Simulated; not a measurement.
# Simulated STM of Fe(100)-p(2x2)-C, hollow site

What would an STM show on Fe(100)-p(2x2)-C, hollow site at several biases?

Main program and level: unnamed code; plane-wave DFT, PBE-D3(BJ), built-in PAW, in the first sound run; inputs show where later runs differ.

## (1) The structure

The cell holds 21 atoms: 20 Fe and 1 C. Its edges and angles: a = 5.740 Å, b = 5.740 Å, c = 23.357 Å, α = 90.0°, β = 90.0°, γ = 90.0°. Vacuum lies along c.

## (2) Relaxing the slab

The structure is relaxed first, because levels and dipoles at a surface follow the positions of the outer atoms.

Contents of input.yaml:

```yaml
crystal:
  lattice:
    - [5.74, 0.0, 0.0]
    - [0.0, 5.74, 0.0]
    - [0.0, 0.0, 23.3572568347]
  atoms:
    - { symbol: Fe, position: [0.0, 0.0, 0.3639125973], spin: 2.5 }
    - { symbol: Fe, position: [0.0, 0.5, 0.3639125973], spin: 2.5 }
    - { symbol: Fe, position: [0.5, 0.0, 0.3639125973], spin: 2.5 }
    - { symbol: Fe, position: [0.5, 0.5, 0.3639125973], spin: 2.5 }
    - { symbol: Fe, position: [0.25, 0.25, 0.4253496063], spin: 2.5 }
    - { symbol: Fe, position: [0.25, 0.75, 0.4253496063], spin: 2.5 }
    - { symbol: Fe, position: [0.75, 0.25, 0.4253496063], spin: 2.5 }
    - { symbol: Fe, position: [0.75, 0.75, 0.4253496063], spin: 2.5 }
    - { symbol: Fe, position: [0.0, 0.0, 0.4867866154], spin: 2.5 }
    - { symbol: Fe, position: [0.0, 0.5, 0.4867866154], spin: 2.5 }
    - { symbol: Fe, position: [0.5, 0.0, 0.4867866154], spin: 2.5 }
    - { symbol: Fe, position: [0.5, 0.5, 0.4867866154], spin: 2.5 }
    - { symbol: Fe, position: [0.25, 0.25, 0.5482236245], spin: 2.5 }
    - { symbol: Fe, position: [0.25, 0.75, 0.5482236245], spin: 2.5 }
    - { symbol: Fe, position: [0.75, 0.25, 0.5482236245], spin: 2.5 }
    - { symbol: Fe, position: [0.75, 0.75, 0.5482236245], spin: 2.5 }
    - { symbol: Fe, position: [0.0, 0.0, 0.6096606336], spin: 2.5 }
    - { symbol: Fe, position: [0.0, 0.5, 0.6096606336], spin: 2.5 }
    - { symbol: Fe, position: [0.5, 0.0, 0.6096606336], spin: 2.5 }
    - { symbol: Fe, position: [0.5, 0.5, 0.6096606336], spin: 2.5 }
    - { symbol: C, position: [0.25, 0.25, 0.6360874027] }
magnetization:
  spin_polarized: true
kpoints:
  mp_grid: { grid: [5, 5, 1] }
hamiltonian:
  xc: pbe
  dispersion: d3bj
scf:
  occupations: { method: fermi_dirac, width: 0.1 }
  convergence: { dr2_threshold: 1.0e-08 }
efield:
  axis: 3
  dipole_correction: true
  ramp_position: 0.97
  ramp_width: 0.06
relax:
  f_tol: 0.015
  max_steps: 90
  constraints: [{ sites: [0, 1, 2, 3, 4, 5, 6, 7] }]
output:
  write_potential: true
  write_density: true
  volumetric_format: npy
```

On the command line:

```bash
> dft run input.yaml --threads 4 --pin off --max-ram 12288MiB --backend cpu --events-out ev --progress --plain --runs-dir out
```

Numbers of over 12 decimals in the logs are rounded to 6 here.

Log:

```text
Engine: dft, aarch64-unknown-linux-gnu
Pseudopotentials: kind: paw
Pseudopotential: Fe, paw, valence charge 16, recommended cutoff 420 eV (normal), Fe.paw
Pseudopotential: C, paw, valence charge 4, recommended cutoff 420 eV (normal), C.paw
Functional definition: PBE
  parameter kappa = 0.804
  parameter beta = 0.066725
  exchange = pbe_x(kappa = kappa, mu = beta*pi^2/3)
  correlation = pbe_c(beta = beta)
Crystal: 21 atoms, lattice volume = 769.566 Å³
Basis set: ecut = 420 eV, 15139 PW (Γ), exchange–correlation on 80×80×320 points (8 copies of the dense FFT grid, shifted against one another)
Bands: 225, of which v1, the nominal top of the filled ones, is band 162 counted from 1 (161 counted from 0)
Symmetry: 8 space group operations
k-points: 6 of 25
Non-local potential: Fe, projectors of the file, l = 0: 3, l = 1: 2, l = 2: 3, l = 3: 1
Non-local potential: C, projectors of the file, l = 0: 2, l = 1: 2, l = 2: 1
PAW form: soft (Blöchl's): semilocal exchange-correlation on the pseudo side does not see the compensation charge
PAW one-centre angular grid: Fe, 590 points (default); XC on 64 Gauss nodes
PAW one-centre angular grid: C, 110 points (default); XC on 64 Gauss nodes
Initial density: superposition of atomic densities (neutral atoms: chi_scale 0, normalization atom)
Starting moments: Σ|m| = 50 μB on 20 of 21 sites
Initial wavefunctions: pseudopotential atomic-orbital guess
Functional: x = pbe(κ = 0.804, μ = 0.219515), c = pbe(β = 0.066725)
SCF iter   1: F=—  HF=-89853.892597 eV  |F-HF|=—  |Δ(HF+E_count)|=         —  Δρ=4.56e-2 (↑1.89e-2 ↓4.56e-2)  dr2=5.10e1  dr2_m=3.92e0  M=49.594 μB ∫|m|=50.405 μB  β_m=1.00  ethr=3.10e-3  p=-0.000 e·Å  D=-4.74e-7 V/Å  ΔV_dip=0.00 eV  dr2_dipole=1.93e0  V_vac-E_F(+/−)=7.46/7.46 eV  ⟨swp⟩=9.2  Hψ=13629  notcnv=0  defer=159
Mixer restart at iter 1: flushing history
efield: sawtooth ramp at fractional position 0.9700 (set: `efield.ramp_position`, or a place that a band, a saddle search or an elastic batch's reference lends), width 0.0600; the density the first Hamiltonian is built on has a dipole p = -0.000 e·Å; the dipole correction subtracts the counter field D = -4.74e-7 V/Å, which shifts the + side's vacuum level by +0.00 eV against the − side's; the planar-averaged density in the ramp window peaks in size at 6.2e-6 e/Å³
preconditioner: auto → LDOS  [metal: Δε(μ)=0.022 eV  Ē_g=6.402 eV  σ=0.100 eV  W_gap=0.06  n_scr=156 (ndim 8)  ℏωp=17.1 eV  f_vac=0.602  D(μ)=27.46/eV (n_scr^D=222)]
spin=Collinear: LDOS preconditioning applied to the charge; magnetization (m = ρ↑ − ρ↓) channel mixes plain (no charge-response kernel on spin).
SCF iter   2: F=—  HF=-89846.551449 eV  |F-HF|=—  |Δ(HF+E_count)|=    7.34e0  Δρ=1.35e-2 (↑1.27e-2 ↓1.35e-2)  dr2=1.04e1  dr2_m=4.67e-1  M=50.322 μB ∫|m|=52.198 μB  β_m=0.36  ethr=3.10e-3  p=-0.060 e·Å  D=-1.41e-2 V/Å  ΔV_dip=0.33 eV  dr2_dipole=8.13e-1  V_vac-E_F(+/−)=6.18/5.85 eV  ⟨swp⟩=2.8  Hψ=4626  notcnv=0  defer=277
density mixer auto → msr1: a metal under ldos (density of states about μ 2.70 of a free-electron gas's, 156 screened modes)
SCF iter   3: F=—  HF=-89851.422014 eV  |F-HF|=—  |Δ(HF+E_count)|=    4.87e0  Δρ=7.22e-3 (↑7.22e-3 ↓6.01e-3)  dr2=1.64e0  dr2_m=1.02e-1  M=50.346 μB ∫|m|=52.790 μB  β_m=0.46  ethr=3.10e-3  p=-0.103 e·Å  D=-2.42e-2 V/Å  ΔV_dip=0.56 eV  dr2_dipole=1.78e-1  V_vac-E_F(+/−)=5.25/4.68 eV  ⟨swp⟩=2.0  Hψ=3564  notcnv=0  defer=278
SCF iter   4: F=—  HF=-89854.728431 eV  |F-HF|=—  |Δ(HF+E_count)|=    3.31e0  Δρ=4.16e-3 (↑4.16e-3 ↓3.43e-3)  dr2=2.62e-1  dr2_m=6.46e-2  M=50.690 μB ∫|m|=53.414 μB  β_m=0.66  ethr=5.05e-4  p=-0.121 e·Å  D=-2.85e-2 V/Å  ΔV_dip=0.67 eV  dr2_dipole=1.96e-2  V_vac-E_F(+/−)=4.73/4.06 eV  ⟨swp⟩=3.0  Hψ=4435  notcnv=0  defer=273
SCF iter   5: F=—  HF=-89855.655765 eV  |F-HF|=—  |Δ(HF+E_count)|=         —  Δρ=4.33e-3 (↑4.33e-3 ↓4.00e-3)  dr2=6.54e-2  dr2_m=1.15e-1  M=51.618 μB ∫|m|=54.446 μB  β_m=0.66  ethr=8.09e-5  p=-0.124 e·Å  D=-2.91e-2 V/Å  ΔV_dip=0.68 eV  dr2_dipole=3.86e-3  V_vac-E_F(+/−)=4.63/3.95 eV  ⟨swp⟩=2.4  Hψ=5234  notcnv=0  defer=271
SCF iter   6: F=—  HF=-89855.659806 eV  |F-HF|=—  |Δ(HF+E_count)|=   4.04e-3  Δρ=1.63e-3 (↑1.63e-3 ↓1.46e-3)  dr2=1.22e-2  dr2_m=1.48e-2  M=51.610 μB ∫|m|=54.513 μB  β_m=0.79  ethr=2.02e-5  p=-0.129 e·Å  D=-3.03e-2 V/Å  ΔV_dip=0.71 eV  dr2_dipole=7.54e-4  V_vac-E_F(+/−)=4.57/3.86 eV  ⟨swp⟩=2.2  Hψ=4143  notcnv=0  defer=269
SCF iter   7: F=—  HF=-89855.662757 eV  |F-HF|=—  |Δ(HF+E_count)|=   2.95e-3  Δρ=6.64e-4 (↑5.77e-4 ↓6.64e-4)  dr2=5.44e-3  dr2_m=1.37e-3  M=51.663 μB ∫|m|=54.590 μB  β_m=0.77  ethr=3.77e-6  p=-0.129 e·Å  D=-3.03e-2 V/Å  ΔV_dip=0.71 eV  dr2_dipole=2.77e-5  V_vac-E_F(+/−)=4.58/3.87 eV  ⟨swp⟩=2.9  Hψ=4845  notcnv=0  defer=268
SCF iter   8: F=—  HF=-89855.662542 eV  |F-HF|=—  |Δ(HF+E_count)|=   2.15e-4  Δρ=3.72e-4 (↑3.72e-4 ↓2.01e-4)  dr2=1.24e-3  dr2_m=2.88e-4  M=51.672 μB ∫|m|=54.600 μB  β_m=0.71  ethr=1.68e-6  p=-0.127 e·Å  D=-3.00e-2 V/Å  ΔV_dip=0.70 eV  dr2_dipole=1.19e-4  V_vac-E_F(+/−)=4.58/3.88 eV  ⟨swp⟩=2.8  Hψ=4987  notcnv=0  defer=268
SCF iter   9: F=—  HF=-89855.662500 eV  |F-HF|=—  |Δ(HF+E_count)|=   4.21e-5  Δρ=1.22e-4 (↑1.22e-4 ↓8.34e-5)  dr2=1.53e-4  dr2_m=4.44e-5  M=51.677 μB ∫|m|=54.606 μB  β_m=0.83  ethr=3.82e-7  p=-0.127 e·Å  D=-2.98e-2 V/Å  ΔV_dip=0.70 eV  dr2_dipole=1.98e-5  V_vac-E_F(+/−)=4.58/3.89 eV  ⟨swp⟩=2.9  Hψ=5189  notcnv=0  defer=268
SCF iter  10: F=—  HF=-89855.662560 eV  |F-HF|=—  |Δ(HF+E_count)|=   6.08e-5  Δρ=6.23e-5 (↑6.23e-5 ↓6.06e-5)  dr2=8.47e-5  dr2_m=6.01e-6  M=51.685 μB ∫|m|=54.613 μB  β_m=0.72  ethr=4.73e-8  p=-0.126 e·Å  D=-2.97e-2 V/Å  ΔV_dip=0.69 eV  dr2_dipole=4.89e-6  V_vac-E_F(+/−)=4.58/3.89 eV  ⟨swp⟩=2.3  Hψ=4602  notcnv=0  defer=268
SCF iter  11: F=—  HF=-89855.662546 eV  |F-HF|=—  |Δ(HF+E_count)|=   1.42e-5  Δρ=4.09e-5 (↑4.09e-5 ↓1.88e-5)  dr2=1.76e-5  dr2_m=1.51e-6  M=51.687 μB ∫|m|=54.615 μB  β_m=0.57  ethr=2.61e-8  p=-0.126 e·Å  D=-2.96e-2 V/Å  ΔV_dip=0.69 eV  dr2_dipole=4.41e-8  V_vac-E_F(+/−)=4.58/3.89 eV  ⟨swp⟩=2.5  Hψ=4734  notcnv=0  defer=268
SCF iter  12: F=—  HF=-89855.662542 eV  |F-HF|=—  |Δ(HF+E_count)|=   4.13e-6  Δρ=8.68e-6 (↑8.68e-6 ↓5.00e-6)  dr2=1.07e-6  dr2_m=2.08e-7  M=51.685 μB ∫|m|=54.613 μB  β_m=0.62  ethr=5.43e-9  p=-0.126 e·Å  D=-2.96e-2 V/Å  ΔV_dip=0.69 eV  dr2_dipole=3.48e-7  V_vac-E_F(+/−)=4.58/3.89 eV  ⟨swp⟩=2.6  Hψ=4550  notcnv=0  defer=268
[...]
SCF iter   8: F=—  HF=-89856.330139 eV  |F-HF|=—  |Δ(HF+E_count)|=   3.17e-8  Δρ=6.39e-7 (↑6.39e-7 ↓2.40e-7)  dr2=3.61e-9  dr2_m=8.57e-10  M=50.904 μB ∫|m|=53.647 μB  β_m=0.63  ethr=3.66e-12  p=-0.083 e·Å  D=-1.95e-2 V/Å  ΔV_dip=0.46 eV  dr2_dipole=7.23e-11  V_vac-E_F(+/−)=4.35/3.89 eV  ⟨swp⟩=2.2  Hψ=4239  notcnv=0  defer=271
SCF iter   9: F=-89856.330139 eV  HF=-89856.330139 eV  |F-HF|=3.55e-9  |Δ(HF+E_count)|=   3.74e-9  Δρ=5.76e-7 (↑1.63e-7 ↓5.76e-7)  dr2=4.13e-9  dr2_m=5.10e-10  M=50.904 μB ∫|m|=53.647 μB  ethr=1.11e-12  p=-0.083 e·Å  D=-1.95e-2 V/Å  ΔV_dip=0.46 eV  dr2_dipole=1.78e-11  V_vac-E_F(+/−)=4.35/3.89 eV  ⟨swp⟩=5.9  Hψ=15209  notcnv=0
WARN: dispersion: an atom stands within reach of a switch of its C6 between two reference coordination numbers of its element: through that C6 alone, e_disp changes by 0.025 eV or more while the distances to its neighbours run over a stretch of 0.05 Å that contains this geometry (sites counted from 0 in the run's list of atoms or, in a supercell that it derives, in that cell's: here a list of 21) — site 0 (Fe): coordination number 5.337 (about 4.85 to 5.82 with every neighbour 0.05 Å farther or nearer), switch near 5.393 between the references 1.648 (weight 0.97) and 9.138 (weight 0.03), e_disp changing by some 0.15 eV; [rest of the remark cut]
SCF 14 converged in 9 iterations: F = -89856.330139 eV  dr2 = 4.13e-9
relax step  14: F+E_penalty+E_count = -89856.33013880 eV  Δ(F+E_penalty+E_count) = -2.160e-5 eV  max|allowed force component| = 1.326e-2 eV/Å  Δτ_max = 0.0020 Å  (9 SCF iters, accepted)
NSCF: frozen V_eff on 6 k-points
the band table was solved once a step of the walk had ended and its energy, with any forces and stress, was formed, with the checks that follow a solve (11831 applications of the Hamiltonian). They found nothing against the state; the energy, forces and stress were not computed again (output.eigenvalues in the input reference)
WARN: The output density's exchange-correlation potential varies sharply where the density is thin. Do not read a vacuum level from v_tot or v_xc, or from such a field of the output density. On a cell that repeats whose density bears no net charge and no dipole along the vacuum's axis use v_es (v_loc + v_h of the components); under efield.dipole_correction with no amplitude use v_es + v_field, which holds any externa [...]
SCF converged after 9 iterations
Magnetization: 50.9036 μB (187.4518 up, 136.5482 down)
Absolute magnetization: 53.6490 μB (∫|ρ↑−ρ↓|, with the PAW one-centre terms)
Spin contamination: 0.9736 ħ² per cell (⟨S²⟩ above its minimum at these occupations)
Per-site moments (μB) at R_I (Å): [(2.967966, 1.025266), (2.967966, 1.025266), (2.967966, 1.025266), (2.967966, 1.025266), (2.453537, 1.025266), (2.436515, 1.025266), (2.436515, 1.025266), (2.387105, 1.023360), (2.439552, 0.992295), (2.439552, 0.992295), (2.439552, 0.992295), (2.439552, 0.992295), (1.785367, 0.798201), (2.396974, 1.013508), (2.396974, 1.013508), (2.347414, 1.024151), (2.427031, 0.808609), (2.427031, 0.808609), (2.427031, 0.808609), (2.427031, 0.808609), (-0.205795, 0.798201)]
Free energy (F): -89856.330139 eV
Harris-Foulkes:  -89856.330139 eV  (|F-HF|=3.55e-9)
Internal energy: -89855.596150 eV  (E = F + TS)
E sigma→0 (E₀):  -89855.963144 eV
Entropy (-TS):   -0.733989 eV (-34.952 meV/atom)
Fermi energy:    2.850463 eV
Dipole field:    D = -0.019504 V/Å  (p = -0.082950 e·Å, saw-weighted, corrected)
Work function:   Φ+ = 4.3479 eV   Φ− = 3.8923 eV
Levels:          The Fermi level and band energies are counted from a zero that moves with the ramp; work functions are not
--- Per-component energies (eV) ---
  E_band       = -9292.010790
  E_kinetic    = 7048.647775
  E_local      = -585429.287617  (includes V_loc(G=0)·N_el)
  E_nonlocal   = 4448.239415
  E_hartree    = 286865.739730
  E_xc         = -2378.861111
  E_vxc        = -3058.745679  (∫ρ·V_xc dr)
  E_paw        = -27454.188023  (= ΣΔE_a)
  E_vpaw       = -6030.623426  (= ΣTr[D̂ρ^β])
  E_aug_tail   = 0.016282  (compensation charges beyond the density's cutoff)
  E_efield     = 0.000809  (sawtooth field / dipole correction)
  E_vefield    = -1.727734  (∫n·V_field dr)
  E_ewald      = 227049.549336
  E_disp       = -5.452745  (pairwise vdW)
  E_smearing   = -0.733989  (= −TS)
  E_closure    = 0.000000  (closes the sum)
  Σ components = -89856.330139   (vs F -89856.330139, Δ=0.00e0)
--- Forces (eV/Å), atoms counted from 1 ---
  atom   1  Fe     0.03566885     0.03566885    -0.37331722
  atom   2  Fe     0.03566885    -0.03566885    -0.37331722
  atom   3  Fe    -0.03566885     0.03566885    -0.37331722
  atom   4  Fe    -0.03566885    -0.03566885    -0.37331722
  atom   5  Fe    -0.00000000     0.00000000     0.23169493
  atom   6  Fe     0.00000000     0.00000000     0.44069094
  atom   7  Fe    -0.00000000     0.00000000     0.44069094
  atom   8  Fe     0.00000000     0.00000000     0.43306981
  atom   9  Fe     0.00146882     0.00146882    -0.01326299
  atom  10  Fe     0.00146882    -0.00146882    -0.01326299
  atom  11  Fe    -0.00146882     0.00146882    -0.01326299
  atom  12  Fe    -0.00146882    -0.00146882    -0.01326299
  atom  13  Fe    -0.00000000     0.00000000    -0.00431541
  atom  14  Fe     0.00000000     0.00000000     0.00917893
  atom  15  Fe    -0.00000000     0.00000000     0.00917893
  atom  16  Fe    -0.00000000     0.00000000     0.00706118
  atom  17  Fe     0.00066381     0.00066381    -0.00395841
  atom  18  Fe     0.00066381    -0.00066381    -0.00395841
  atom  19  Fe    -0.00066381     0.00066381    -0.00395841
  atom  20  Fe    -0.00066381    -0.00066381    -0.00395841
  atom  21  C      0.00000000     0.00000000    -0.00509318
  max |Σ_I F_I| component: 2.59e-6 eV/Å
--- Band table (eV; the first three rows and the last of 12) ---
  k-point 0 ↑: bands = [... 158 lower, 1.5686, 1.5762, 1.5762, 1.5782, 1.6663, 1.6663, 1.6914, 1.7213, ... 59 higher]
  k-point 1 ↑: bands = [... 158 lower, 1.4997, 1.5471, 1.5714, 1.5858, 1.6330, 1.6920, 1.7107, 1.7356, ... 59 higher]
  k-point 2 ↑: bands = [... 158 lower, 1.4578, 1.4611, 1.4685, 1.5392, 1.5523, 1.5691, 1.6059, 1.6218, ... 59 higher]
  k-point 5 ↓: bands = [... 158 lower, 4.1640, 4.1811, 4.2430, 4.2461, 4.3026, 4.3155, 4.3466, 4.3536, ... 59 higher]
--- Relaxed structure (14 steps of the walk, 11 accepted, 0 SCFs on fresh bases) ---
  F+E_penalty+E_count = -89856.33013880 eV   max|allowed force component| = 1.326e-2 eV/Å
  atoms:
    - { symbol: Fe, position: [0.0, 0.0, 0.363913] }
    - { symbol: Fe, position: [0.0, 0.5, 0.363913] }
    - { symbol: Fe, position: [0.5, 0.0, 0.363913] }
    - { symbol: Fe, position: [0.5, 0.5, 0.363913] }
    - { symbol: Fe, position: [0.25, 0.25, 0.4253496063] }
    - { symbol: Fe, position: [0.25, 0.750000, 0.4253496063] }
    - { symbol: Fe, position: [0.750000, 0.25, 0.4253496063] }
    - { symbol: Fe, position: [0.750000, 0.750000, 0.4253496063] }
    - { symbol: Fe, position: [-0.00361922, -0.00361922, 0.488194] }
    - { symbol: Fe, position: [-0.00361922, 0.503619, 0.488194] }
    - { symbol: Fe, position: [0.503619, -0.00361922, 0.488194] }
    - { symbol: Fe, position: [0.503619, 0.503619, 0.488194] }
    - { symbol: Fe, position: [0.25, 0.25, 0.541465] }
    - { symbol: Fe, position: [0.25, 0.750000, 0.548787] }
    - { symbol: Fe, position: [0.750000, 0.25, 0.548787] }
    - { symbol: Fe, position: [0.750000, 0.750000, 0.551177] }
    - { symbol: Fe, position: [0.013173, 0.013173, 0.607908] }
    - { symbol: Fe, position: [0.013173, 0.486827, 0.607908] }
    - { symbol: Fe, position: [0.486827, 0.013173, 0.607908] }
    - { symbol: Fe, position: [0.486827, 0.486827, 0.607908] }
    - { symbol: C, position: [0.25, 0.25, 0.624310] }
```

Run time: 26 min. Hardware: 4 threads of Arm Neoverse V1, shared host; peak memory 3.9 GiB.

Step by step:

```
step  energy less that of the first step (eV)  largest force component (eV/Å)
   1                                   0.0000                          2.5558
   2                                   0.0255                          1.3442
   3                                  -0.3994                          1.1327
   4                                  -0.5489                          0.7237
   5                                  -0.6179                          1.1676
   6                                  -0.5810                          0.5654
   7                                  -0.6445                          0.4104
   8                                  -0.6603                          0.2746
   9                                  -0.6596                          0.3768
  10                                  -0.6668                          0.0895
  11                                  -0.6672                          0.0431
  12                                  -0.6674                          0.0278
  13                                  -0.6676                          0.0198
  14                                  -0.6676                          0.0133
```

Relaxation steps 2, 6, 9 were tried and not accepted.

Forces are held to the 8 operations that the run works with; a distortion that breaks them can't arise in this run.

The atoms that moved most (Å):

| atom | dx | dy | dz | length |
| --- | --- | --- | --- | --- |
| C21 | 0.000 | 0.000 | -0.275 | 0.275 |
| Fe13 | 0.000 | 0.000 | -0.158 | 0.158 |
| Fe17 | 0.076 | 0.076 | -0.041 | 0.115 |
| Fe19 | -0.076 | 0.076 | -0.041 | 0.115 |
| Fe18 | 0.076 | -0.076 | -0.041 | 0.115 |
| Fe20 | -0.076 | -0.076 | -0.041 | 0.115 |
| Fe16 | 0.000 | 0.000 | 0.069 | 0.069 |
| Fe9 | -0.021 | -0.021 | 0.033 | 0.044 |

Numbers from this step:

| Item | Value |
| --- | --- |
| energy at zero smearing | -89855.9631 eV |
| total moment | 50.90 μB |
| work function, upper face | 4.348 eV |
| work function, lower face | 3.892 eV |
| dipole along the normal | -0.08295 e·Å |
| step between the vacuum levels | 0.4556 eV |

Site moment by atom:

```csv
atom,site moment (μB)
Fe1,2.97
Fe2,2.97
Fe3,2.97
Fe4,2.97
Fe5,2.45
Fe6,2.44
Fe7,2.44
Fe8,2.39
Fe9,2.44
Fe10,2.44
Fe11,2.44
Fe12,2.44
Fe13,1.79
Fe14,2.40
Fe15,2.40
Fe16,2.35
Fe17,2.43
Fe18,2.43
Fe19,2.43
Fe20,2.43
C21,-0.21
```

The relaxation took 14 steps and lowered the energy by 0.67 eV; the largest force on the free atoms ends at 0.013 eV/Å.

The work function of the upper face is 4.35 eV.

[end of part 1 of 3]

[Logs are printed without paths, hosts, clocks, repeated set-up lines and the standing remarks that a program may print on its own settings, such as how far it seeks lower states.]

[Hosts, paths, dates, database ids (printed as entryN), source tags and the programs' standing remarks are cut or masked in the printed files.]
